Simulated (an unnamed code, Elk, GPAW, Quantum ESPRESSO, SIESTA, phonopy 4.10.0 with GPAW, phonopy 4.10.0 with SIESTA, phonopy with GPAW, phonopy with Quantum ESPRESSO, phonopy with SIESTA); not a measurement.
# NaBe3 (Fm-3m): frozen phonons in the unit cell, part 2 of 2

Aim: the zone-centre modes of NaBe3 (Fm-3m) from the forces on displaced atoms, in more than one program.

Quantum ESPRESSO 7.5; DFT PBE, scalar-relativistic, plane waves, JTH PAW pseudopotentials (first level; the others are named where they enter).

So far, highest optical zone-centre mode (no LO-TO term) (cm⁻¹): step 5 (from forces to phonons, Quantum ESPRESSO PBE (own cell)) 434.

The structure was built from a prototype and need not be the compound's stable phase.

**7. Displaced cells, GPAW PBE (own cell)**

Level of this step: DFT PBE, scalar-relativistic, plane waves, GPAW PAW setups (GPAW).

File forces.py:

```python
import os
import numpy as np
from ase.io import read, write
from gpaw import GPAW, PW, FermiDirac
from glob import glob
from ase.parallel import parprint, world

def calculator(label):
    return GPAW(mode=PW(650), xc='PBE', kpts={'size': (12, 12, 12), 'gamma': True}, occupations=FermiDirac(0.1),
                convergence={'forces': 1e-4, 'density': 1e-7}, maxiter=200, txt=label + '.txt')

forces = []
for name in sorted(glob('POSCAR-*')):
    atoms = read(name, format='vasp')
    atoms.calc = calculator(name.replace('POSCAR', 'disp'))
    forces.append(atoms.get_forces())
    parprint(name, 'energy', round(atoms.get_potential_energy(), 6), 'eV  largest force', round(float(abs(forces[-1]).max()), 5), 'eV/A', flush=True)
if world.rank == 0:
    np.save('forces.npy', np.array(forces))
```

File POSCAR:

```
Na Be
 1.0000000000000000
    -2.8858910000000000    0.0000000000000000    2.8858910000000004
     0.0000000000000000    2.8858910000000022    2.8858909999999995
    -2.8858910000000000    2.8858910000000026    0.0000000000000000
 Na  Be 
   1   3
Direct
  0.0000000000000000  0.0000000000000000 -0.0000000000000000
  0.5000000000000000  0.5000000000000000  0.5000000000000001
  0.7500000000000000  0.7499999999999999  0.7500000000000000
  0.2500000000000000  0.2500000000000000  0.2500000000000001
```

File displace.py:

```python
import phonopy
from phonopy.interface.calculator import read_crystal_structure, write_supercells_with_displacements

cell, info = read_crystal_structure('POSCAR', interface_mode='vasp')
ph = phonopy.Phonopy(cell, supercell_matrix=[1, 1, 1], primitive_matrix='P')
ph.generate_displacements(distance=0.02)
write_supercells_with_displacements('vasp', ph.supercell, ph.supercells_with_displacements)
ph.save('phonopy_disp.yaml')
print(len(ph.supercells_with_displacements), 'displaced supercells of', len(ph.supercell), 'atoms')
```

Run with:

```
python displace.py
mpirun -n 2 gpaw python forces.py
```

Log:

```text
POSCAR-001 energy -9.416593 eV  largest force 0.1023 eV/A
POSCAR-002 energy -9.417413 eV  largest force 0.04397 eV/A
POSCAR-003 energy -9.417562 eV  largest force 0.04134 eV/A
```

Numbers from this step:

* net force left over, by displaced cell: 1.00e-5, 0, 0 eV/Å

The largest force components lie between 0.041 and 0.10 eV/Å. The forces are taken at 650 eV, well under the cutoff of the relaxation, so they carry a larger basis error.

**8. Force constants by phonopy, GPAW PBE (own cell)**

File phonons.py:

```python
import numpy as np
import phonopy

ph = phonopy.load('phonopy_disp.yaml', produce_fc=False, is_nac=False)
f = np.load('forces.npy')
ph.forces = f - f.mean(axis=1, keepdims=True)
ph.produce_force_constants()
ph.symmetrize_force_constants()
ph.run_qpoints([[0, 0, 0]])
print('THz', np.round(ph.qpoints.frequencies[0], 3))
ph.set_irreps([0, 0, 0], degeneracy_tolerance=0.05)
ph.show_irreps()
```

Run with:

```
python phonons.py
```

Log:

```text
THz [-0.    -0.     0.     5.159  5.159  5.159 10.058 10.058 10.058 12.755
 12.755 12.755]

-------------------------------
  Irreducible representations
-------------------------------
q-point: [0. 0. 0.]
Point group: m-3m
Point group at q-point: m-3m

Original rotation matrices:

     1         2         3         4         5         6
 --------  --------  --------  --------  --------  --------
  1  0  0  -1  0  0   1  1  1  -1 -1 -1   0  1  0   0 -1  0
  0  1  0   0 -1  0   0  0 -1   0  0  1   1  0  0  -1  0  0
  0  0  1   0  0 -1  -1  0  0   1  0  0  -1 -1 -1   1  1  1

     7         8         9        10        11        12
 --------  --------  --------  --------  --------  --------
  0  0 -1   0  0  1   0  0  1   0  0 -1  -1  0  0   1  0  0
  1  1  1  -1 -1 -1  -1 -1 -1   1  1  1   0 -1  0   0  1  0
  0 -1  0   0  1  0   1  0  0  -1  0  0   1  1  1  -1 -1 -1

    13        14        15        16        17        18
 --------  --------  --------  --------  --------  --------
 -1 -1 -1   1  1  1   0 -1  0   0  1  0   0  0  1   0  0 -1
  0  0  1   0  0 -1  -1  0  0   1  0  0   0  1  0   0 -1  0
  0  1  0   0 -1  0   0  0 -1   0  0  1  -1 -1 -1   1  1  1

    19        20        21        22        23        24
 --------  --------  --------  --------  --------  --------
 -1  0  0   1  0  0  -1 -1 -1   1  1  1   0 -1  0   0  1  0
  0  0 -1   0  0  1   1  0  0  -1  0  0   1  1  1  -1 -1 -1
  0 -1  0   0  1  0   0  0  1   0  0 -1  -1  0  0   1  0  0

    25        26        27        28        29        30
 --------  --------  --------  --------  --------  --------
  1  0  0  -1  0  0   1  1  1  -1 -1 -1   0  1  0   0 -1  0
 -1 -1 -1   1  1  1   0 -1  0   0  1  0   0  0  1   0  0 -1
  0  1  0   0 -1  0   0  0 -1   0  0  1   1  0  0  -1  0  0

    31        32        33        34        35        36
 --------  --------  --------  --------  --------  --------
  0  0 -1   0  0  1  -1 -1 -1   1  1  1   0 -1  0   0  1  0
[...]
37        38        39        40        41        42
 --------  --------  --------  --------  --------  --------
[...]
43        44        45        46        47        48
 --------  --------  --------  --------  --------  --------
[...]
Transformation matrix:

-0.500  0.000 -0.500
 0.000  0.500  0.500
 0.500  0.500  0.000

Rotation matrices after transformation matrix:

     E         i        C4        S4       C4^2       sgh
 --------  --------  --------  --------  --------  --------
[...]
C4        S4       C4^2       sgh       C2        sgd
 --------  --------  --------  --------  --------  --------
[...]
C4^2       sgh       C2        sgd       C3        S6
 --------  --------  --------  --------  --------  --------
[...]
C2        sgd       C3        S6        C4        S4
 --------  --------  --------  --------  --------  --------
[...]
C3        S6        C2        sgd       C3        S6
 --------  --------  --------  --------  --------  --------
[...]
C4        S4        C3        S6        C4        S4
 --------  --------  --------  --------  --------  --------
[...]
0  1  0   0 -1  0   0  0  1   0  0 -1   0  0  1   0  0 -1
  1  0  0  -1  0  0   1  0  0  -1  0  0   0 -1  0   0  1  0

    C3        S6        C2        sgd       C3        S6
 --------  --------  --------  --------  --------  --------
  0 -1  0   0  1  0  -1  0  0   1  0  0   0 -1  0   0  1  0
  0  0  1   0  0 -1   0  0  1   0  0 -1   0  0 -1   0  0  1
 -1  0  0   1  0  0   0  1  0   0 -1  0   1  0  0  -1  0  0

    C2        sgd       C3        S6        C4        S4
 --------  --------  --------  --------  --------  --------
 -1  0  0   1  0  0   0  1  0   0 -1  0   1  0  0  -1  0  0
  0  0 -1   0  0  1   0  0 -1   0  0  1   0  0 -1   0  0  1
  0 -1  0   0  1  0  -1  0  0   1  0  0   0  1  0   0 -1  0

Character table:

  1 (  -0.000): T1u
    ( 3,   0.0) ( 3, 180.0) ( 1,   0.0) ( 1, 180.0) ( 1, 180.0) ( 1,   0.0)
    ( 1,   0.0) ( 1, 180.0) ( 1, 180.0) ( 1,   0.0) ( 1, 180.0) ( 1,   0.0)
    ( 1, 180.0) ( 1,   0.0) ( 1, 180.0) ( 1,   0.0) ( 0,   0.0) ( 0,   0.0)
    ( 1, 180.0) ( 1,   0.0) ( 0,   0.0) ( 0,   0.0) ( 1,   0.0) ( 1, 180.0)
    ( 0,   0.0) ( 0,   0.0) ( 1, 180.0) ( 1,   0.0) ( 0,   0.0) ( 0,   0.0)
    ( 1,   0.0) ( 1, 180.0) ( 0,   0.0) ( 0,   0.0) ( 1,   0.0) ( 1, 180.0)
    ( 0,   0.0) ( 0,   0.0) ( 1, 180.0) ( 1,   0.0) ( 0,   0.0) ( 0,   0.0)
    ( 1, 180.0) ( 1,   0.0) ( 0,   0.0) ( 0,   0.0) ( 1,   0.0) ( 1, 180.0)

  4 (   5.159): T2g
    ( 3,   0.0) ( 3,   0.0) ( 1, 180.0) ( 1, 180.0) ( 1, 180.0) ( 1, 180.0)
    ( 1, 180.0) ( 1, 180.0) ( 1, 180.0) ( 1, 180.0) ( 1,   0.0) ( 1,   0.0)
    ( 1, 180.0) ( 1, 180.0) ( 1,   0.0) ( 1,   0.0) ( 0,   0.0) ( 0,   0.0)
    ( 1,   0.0) ( 1,   0.0) ( 0,   0.0) ( 0,   0.0) ( 1, 180.0) ( 1, 180.0)
    ( 0,   0.0) ( 0,   0.0) ( 1,   0.0) ( 1,   0.0) ( 0,   0.0) ( 0,   0.0)
    ( 1, 180.0) ( 1, 180.0) ( 0,   0.0) ( 0,   0.0) ( 1, 180.0) ( 1, 180.0)
    ( 0,   0.0) ( 0,   0.0) ( 1,   0.0) ( 1,   0.0) ( 0,   0.0) ( 0,   0.0)
    ( 1,   0.0) ( 1,   0.0) ( 0,   0.0) ( 0,   0.0) ( 1, 180.0) ( 1, 180.0)

  7 (  10.058): T1u
[...]
10 (  12.755): T1u
    ( 3,   0.0) ( 3, 180.0) ( 1,   0.0) ( 1, 180.0) ( 1, 180.0) ( 1,   0.0)
    ( 1,   0.0) ( 1, 180.0) ( 1, 180.0) ( 1,   0.0) ( 1, 180.0) ( 1,   0.0)
    ( 1, 180.0) ( 1,   0.0) ( 1, 180.0) ( 1,   0.0) ( 0,   0.0) ( 0,   0.0)
    ( 1, 180.0) ( 1,   0.0) ( 0,   0.0) ( 0,   0.0) ( 1,   0.0) ( 1, 180.0)
    ( 0,   0.0) ( 0,   0.0) ( 1, 180.0) ( 1,   0.0) ( 0,   0.0) ( 0,   0.0)
    ( 1,   0.0) ( 1, 180.0) ( 0,   0.0) ( 0,   0.0) ( 1,   0.0) ( 1, 180.0)
    ( 0,   0.0) ( 0,   0.0) ( 1, 180.0) ( 1,   0.0) ( 0,   0.0) ( 0,   0.0)
    ( 1, 180.0) ( 1,   0.0) ( 0,   0.0) ( 0,   0.0) ( 1,   0.0) ( 1, 180.0)
```

Worked out from the results:

| Item | Value |
| --- | --- |
| highest optical zone-centre mode (no LO-TO term) | 425.5 cm⁻¹ |
| lowest optical zone-centre mode | 172.1 cm⁻¹ |

No LO-TO term; unit eigenvectors of the mass-weighted matrix. Modes at Γ, with each element's share of the kinetic energy:

| mode | frequency (cm⁻¹) | symmetry | Na % | Be % |
| --- | --- | --- | --- | --- |
| 1 | 0.0 | T1u | 46 | 54 |
| 2 | 0.0 | T1u | 46 | 54 |
| 3 | 0.0 | T1u | 46 | 54 |
| 4 | 172.1 | T2g | 0 | 100 |
| 5 | 172.1 | T2g | 0 | 100 |
| 6 | 172.1 | T2g | 0 | 100 |
| 7 | 335.5 | T1u | 18 | 82 |
| 8 | 335.5 | T1u | 18 | 82 |
| 9 | 335.5 | T1u | 18 | 82 |
| 10 | 425.5 | T1u | 36 | 64 |
| 11 | 425.5 | T1u | 36 | 64 |
| 12 | 425.5 | T1u | 36 | 64 |

Displacements in mode 5 (172.1 cm⁻¹), the largest set to 1:
```
Na1  0.00  0.00  0.00
Be2  0.00  0.00  0.00
Be3  0.67 -1.00 -0.15
Be4 -0.67  1.00  0.15
```

Displacements in mode 11 (425.5 cm⁻¹), the largest set to 1:
```
Na1  0.00 -0.08  0.68
Be2  0.00 -0.03  0.27
Be3  0.00  0.12 -1.00
Be4  0.00  0.12 -1.00
```

The highest optical mode goes from 434 cm⁻¹ in the first level to 425 cm⁻¹, in a cell 0.2 % larger, which alone would push it that way.

**9. Side by side: Quantum ESPRESSO PBE JTH PAW 50 (own cell) and GPAW PBE 650 (own cell)**

Both runs label their modes, so like is set beside like.

Numbers from this step:

```yaml
root_mean_square_difference: 30.11 cm⁻¹
largest_difference: 49.36 cm⁻¹
```

Optical modes, paired by symmetry label. Frequencies side by side, by row:

| q (reciprocal lattice) | mode | Quantum ESPRESSO PBE JTH PAW 50 (own cell) (cm⁻¹) | GPAW PBE 650 (own cell) (cm⁻¹) |
| --- | --- | --- | --- |
| 0 0 0 | 4 | 221.4 | 172.1 |
| 0 0 0 | 5 | 221.4 | 172.1 |
| 0 0 0 | 6 | 221.4 | 172.1 |
| 0 0 0 | 7 | 349.7 | 335.5 |
| 0 0 0 | 8 | 349.7 | 335.5 |
| 0 0 0 | 9 | 349.7 | 335.5 |
| 0 0 0 | 10 | 434.4 | 425.5 |
| 0 0 0 | 11 | 434.4 | 425.5 |
| 0 0 0 | 12 | 434.4 | 425.5 |

The largest difference on the solved modes is 49.4 cm⁻¹, 11 % of the first level's highest frequency, on a mode that goes from 221 to 172 cm⁻¹.

**10. Forces on displaced atoms, SIESTA PBE TZP**

Strictly confined atomic orbitals (TZP) keep the basis small; forces then carry an error of the basis and a ripple from the real-space grid.

This step: DFT PBE, numerical atomic orbitals (TZP), PseudoDojo norm-conserving pseudopotentials converted to PSML (SIESTA 5.4.2).

File forces.py:

```python
import os
import numpy as np
from ase.io import read, write
from ase.units import Rydberg
from ase.calculators.siesta import Siesta
from ase.calculators.siesta.parameters import Species
from glob import glob

def calculator(label):
    return Siesta(label='siesta', directory=label, command='mpirun -n 2 siesta < PREFIX.fdf > PREFIX.out', xc='PBE', basis_set='TZP',
                  energy_shift=0.002 * Rydberg, mesh_cutoff=800 * Rydberg, spin='non-polarized', pseudo_path=os.path.abspath('pseudo'), symlink_pseudos=True,
                  species=[Species(symbol=e, basis_set='TZP', pseudopotential=e + '.psml') for e in ['Na', 'Be']],
                  fdf_arguments={'kgrid.MonkhorstPack': ['12 0 0 0.0', '0 12 0 0.0', '0 0 12 0.0'], 'SCF.DM.Tolerance': 1e-6, 'MaxSCFIterations': 200, 'SCF.MustConverge': True,
                                 'ElectronicTemperature': '0.1 eV', 'SCF.Mixer.Weight': 0.2, 'SCF.Mixer.History': 8, 'Diag.ParallelOverK': True, 'PAO.Polarization.NonPerturbative': True,
                                 'Grid.CellSampling': ['0.5 0.5 0.0', '0.5 0.0 0.5', '0.0 0.5 0.5']})

forces = []
for name in sorted(glob('POSCAR-*')):
    atoms = read(name, format='vasp')
    atoms.calc = calculator(name.replace('POSCAR', 'disp'))
    forces.append(atoms.get_forces())
    print(name, 'energy', round(atoms.get_potential_energy(), 6), 'eV  largest force', round(float(abs(forces[-1]).max()), 5), 'eV/A', flush=True)
np.save('forces.npy', np.array(forces))
```

File POSCAR:

```
Na Be
 1.0000000000000000
    -2.8840924999999986    0.0000000000000000    2.8840924999999986
     0.0000000000000000    2.8840924999999982    2.8840924999999986
    -2.8840924999999986    2.8840924999999982    0.0000000000000000
 Na  Be 
   1   3
Direct
 -0.0000000000000000  0.0000000000000000  0.0000000000000000
  0.5000000000000000  0.5000000000000000  0.5000000000000000
  0.7500000000000001  0.7500000000000001  0.7500000000000001
  0.2500000000000000  0.2500000000000000  0.2500000000000000
```

displace.py is that of step 7.

Run with:

```
python displace.py
python forces.py
```

Log:

```text
POSCAR-001 energy -2378.961951 eV  largest force 0.11208 eV/A
POSCAR-002 energy -2378.962737 eV  largest force 0.05736 eV/A
POSCAR-003 energy -2378.962953 eV  largest force 0.04394 eV/A
```

Numbers from this step:

```
net force left over, by displaced cell : 0.00277, 6.10e-4, 4.90e-4 eV/Å
```

The largest force components lie between 0.044 and 0.11 eV/Å.

**11. From forces to phonons, SIESTA PBE TZP**

phonons.py is that of step 8.

Run with:

```
python phonons.py
```

Log:

```text
THz [-0.    -0.     0.     6.7    6.7    6.7   11.252 11.252 11.252 13.672
 13.672 13.672]

-------------------------------
  Irreducible representations
-------------------------------
q-point: [0. 0. 0.]
Point group: m-3m
Point group at q-point: m-3m

Original rotation matrices:

     1         2         3         4         5         6
 --------  --------  --------  --------  --------  --------
  1  0  0  -1  0  0   1  1  1  -1 -1 -1   0  1  0   0 -1  0
  0  1  0   0 -1  0   0  0 -1   0  0  1   1  0  0  -1  0  0
  0  0  1   0  0 -1  -1  0  0   1  0  0  -1 -1 -1   1  1  1

     7         8         9        10        11        12
 --------  --------  --------  --------  --------  --------
[...]
13        14        15        16        17        18
 --------  --------  --------  --------  --------  --------
[...]
37        38        39        40        41        42
[...]
43        44        45        46        47        48
[...]
Transformation matrix:

-0.500  0.000 -0.500
 0.000  0.500  0.500
 0.500  0.500  0.000
[...]
C4^2       sgh       C2        sgd       C3        S6
[...]
C2        sgd       C3        S6        C4        S4
[...]
C3        S6        C2        sgd       C3        S6
[...]
C4        S4        C3        S6        C4        S4
[...]
C3        S6        C2        sgd       C3        S6
 --------  --------  --------  --------  --------  --------
[...]
C2        sgd       C3        S6        C4        S4
 --------  --------  --------  --------  --------  --------
[...]
0  0 -1   0  0  1   0  0 -1   0  0  1   0  0 -1   0  0  1
  0 -1  0   0  1  0  -1  0  0   1  0  0   0  1  0   0 -1  0

Character table:

  1 (  -0.000): T1u
    ( 3,   0.0) ( 3, 180.0) ( 1,   0.0) ( 1, 180.0) ( 1, 180.0) ( 1,   0.0)
    ( 1,   0.0) ( 1, 180.0) ( 1, 180.0) ( 1,   0.0) ( 1, 180.0) ( 1,   0.0)
    ( 1, 180.0) ( 1,   0.0) ( 1, 180.0) ( 1,   0.0) ( 0,   0.0) ( 0,   0.0)
[...]
4 (   6.700): T2g
[...]
7 (  11.252): T1u
[...]
10 (  13.672): T1u
[...]
( 0,   0.0) ( 0,   0.0) ( 1, 180.0) ( 1,   0.0) ( 0,   0.0) ( 0,   0.0)
    ( 1, 180.0) ( 1,   0.0) ( 0,   0.0) ( 0,   0.0) ( 1,   0.0) ( 1, 180.0)
```

Numbers from this step:

```
highest optical zone-centre mode (no LO-TO term) : 456.1 cm⁻¹
lowest optical zone-centre mode                  : 223.5 cm⁻¹
```

No LO-TO term; unit eigenvectors of the mass-weighted matrix. Modes at Γ, with each element's share of the kinetic energy:

| mode | frequency (cm⁻¹) | symmetry | Na % | Be % |
| --- | --- | --- | --- | --- |
| 1 | 0.0 | T1u | 46 | 54 |
| 2 | 0.0 | T1u | 46 | 54 |
| 3 | 0.0 | T1u | 46 | 54 |
| 4 | 223.5 | T2g | 0 | 100 |
| 5 | 223.5 | T2g | 0 | 100 |
| 6 | 223.5 | T2g | 0 | 100 |
| 7 | 375.3 | T1u | 29 | 71 |
| 8 | 375.3 | T1u | 29 | 71 |
| 9 | 375.3 | T1u | 29 | 71 |
| 10 | 456.1 | T1u | 25 | 75 |
| 11 | 456.1 | T1u | 25 | 75 |
| 12 | 456.1 | T1u | 25 | 75 |

The highest optical mode goes from 434 cm⁻¹ in the first level to 456 cm⁻¹ in the same cell.

**12. The two compared: Quantum ESPRESSO PBE JTH PAW 50 (own cell) and SIESTA PBE TZP**

Worked out from the results:

```
root-mean-square difference : 19.39 cm⁻¹
largest difference          : 25.63 cm⁻¹
```

Optical modes, paired by symmetry label. Frequencies side by side, by row:

| q (reciprocal lattice) | mode | Quantum ESPRESSO PBE JTH PAW 50 (own cell) (cm⁻¹) | SIESTA PBE TZP (cm⁻¹) |
| --- | --- | --- | --- |
| 0 0 0 | 4 | 221.4 | 223.5 |
| 0 0 0 | 5 | 221.4 | 223.5 |
| 0 0 0 | 6 | 221.4 | 223.5 |
| 0 0 0 | 7 | 349.7 | 375.3 |
| 0 0 0 | 8 | 349.7 | 375.3 |
| 0 0 0 | 9 | 349.7 | 375.3 |
| 0 0 0 | 10 | 434.4 | 456.1 |
| 0 0 0 | 11 | 434.4 | 456.1 |
| 0 0 0 | 12 | 434.4 | 456.1 |

The largest difference on the solved modes is 25.6 cm⁻¹, 5.9 % of the first level's highest frequency, on a mode that goes from 350 to 375 cm⁻¹.

**13. Forces on displaced atoms, Elk PBE**

An all-electron basis needs no pseudopotential; its forces carry a basis error. Each shift is made both ways, which removes forces left at rest.

This step: DFT PBE, all-electron LAPW, scalar-relativistic valence (Elk 11.2.3 (patched)).

File forces.py:

```python
import os
import numpy as np
from ase.io import read, write
from ase.calculators.elk import ELK, ElkProfile
from glob import glob

def calculator(label):
    return ELK(profile=ElkProfile(command='elk', sppath=os.path.abspath('species') + '/'), directory=label, tasks=[0], xctype=20, ngridk=np.array((12, 12, 12)),
               rgkmax=8.0, gmaxvr=14.0, lmaxo=8, lmaxapw=10, stype=3, swidth=0.00367, epspot=1e-8, epsengy=1e-6, maxscl=200, mixtype=3, nempty=6)

forces = []
for name in sorted(glob('POSCAR-*')):
    atoms = read(name, format='vasp')
    atoms.calc = calculator(name.replace('POSCAR', 'disp'))
    forces.append(atoms.get_forces())
    print(name, 'energy', round(atoms.get_potential_energy(), 6), 'eV  largest force', round(float(abs(forces[-1]).max()), 5), 'eV/A', flush=True)
np.save('forces.npy', np.array(forces))
```

POSCAR is that of step 10.

displace.py: that of step 10 with these lines changed.

```diff
@@ -5,3 +5,3 @@
 ph = phonopy.Phonopy(cell, supercell_matrix=[1, 1, 1], primitive_matrix='P')
-ph.generate_displacements(distance=0.02)
+ph.generate_displacements(distance=0.03, is_plusminus=True)
 write_supercells_with_displacements('vasp', ph.supercell, ph.supercells_with_displacements)
```

Run with:

```
python displace.py
OMP_NUM_THREADS=2 python forces.py
```

Log:

```text
POSCAR-001 energy -5622.754803 eV  largest force 0.15325 eV/A
```

The run was cut off at its time limit.

The time allotted to this level ran out, so this level gives no phonons.

**14. All levels side by side**

Results are set side by side.

Optical modes at the zone centre, no LO-TO term. Levels:

| level | volume (Å³/atom) | highest (cm⁻¹) | median (cm⁻¹) | lowest optical (cm⁻¹) | imaginary modes |
| --- | --- | --- | --- | --- | --- |
| Quantum ESPRESSO PBE JTH PAW 50 (own cell) | 11.99 | 434.4 | 349.7 | 221.4 | 0 |
| GPAW PBE 650 (own cell) | 12.02 | 425.5 | 335.5 | 172.1 | 0 |
| SIESTA PBE TZP | 11.99 | 456.1 | 375.3 | 223.5 | 0 |

The highest mode spans 425.5 to 456.1 cm⁻¹ over the rows.

**15. Outcome**

* space group after relaxation: Fm-3m
* highest and lowest optical mode, Quantum ESPRESSO PBE JTH PAW 50 (own cell): 434 and 221 cm⁻¹
* highest and lowest optical mode, GPAW PBE 650 (own cell): 426 and 172 cm⁻¹
* highest and lowest optical mode, SIESTA PBE TZP: 456 and 224 cm⁻¹
* highest optical zone-centre mode (no LO-TO term) (first level): 434.4 cm⁻¹

With Quantum ESPRESSO PBE the optical modes of NaBe3 at the zone centre run from 221 to 434 cm⁻¹, so it is stable at Γ. In the first level's cell, SIESTA PBE TZP misses Quantum ESPRESSO PBE JTH PAW 50 by 4.5 % of its highest frequency (root mean square). Each in its own relaxed cell, GPAW PBE 650 misses Quantum ESPRESSO PBE JTH PAW 50 by 6.9 % of its highest frequency (root mean square). GPAW PBE 650 (own cell) and SIESTA PBE TZP stand 9.6 % apart by the same measure. No phonons were obtained from Elk PBE. No row of the table has an imaginary mode at the zone centre; other wavevectors were not solved. These are harmonic frequencies at zero temperature: anharmonic shifts and linewidths and thermal expansion are left out. In a metal the frequencies hang on the k mesh and the smearing, most of all near Kohn anomalies. The runs are without spin polarisation, although the cell has an odd electron count or an open d or f shell, so a magnetic state was not tested. The structure is a hypothetical one, built on a prototype. The electrons are smeared by 0.1 eV in the forces, which acts like an electron temperature; in a metal or semimetal, modes can move by several per cent with it and with the k mesh.

[Host names and launcher messages were left out of these logs when they were recorded.]

[Logs are printed without paths, hosts, clocks, repeated set-up lines and the standing remarks that a program may print on its own settings, such as how far it seeks lower states.]

[Hosts, paths, dates, database ids (printed as entryN), source tags and the programs' standing remarks are cut or masked in the printed files.]
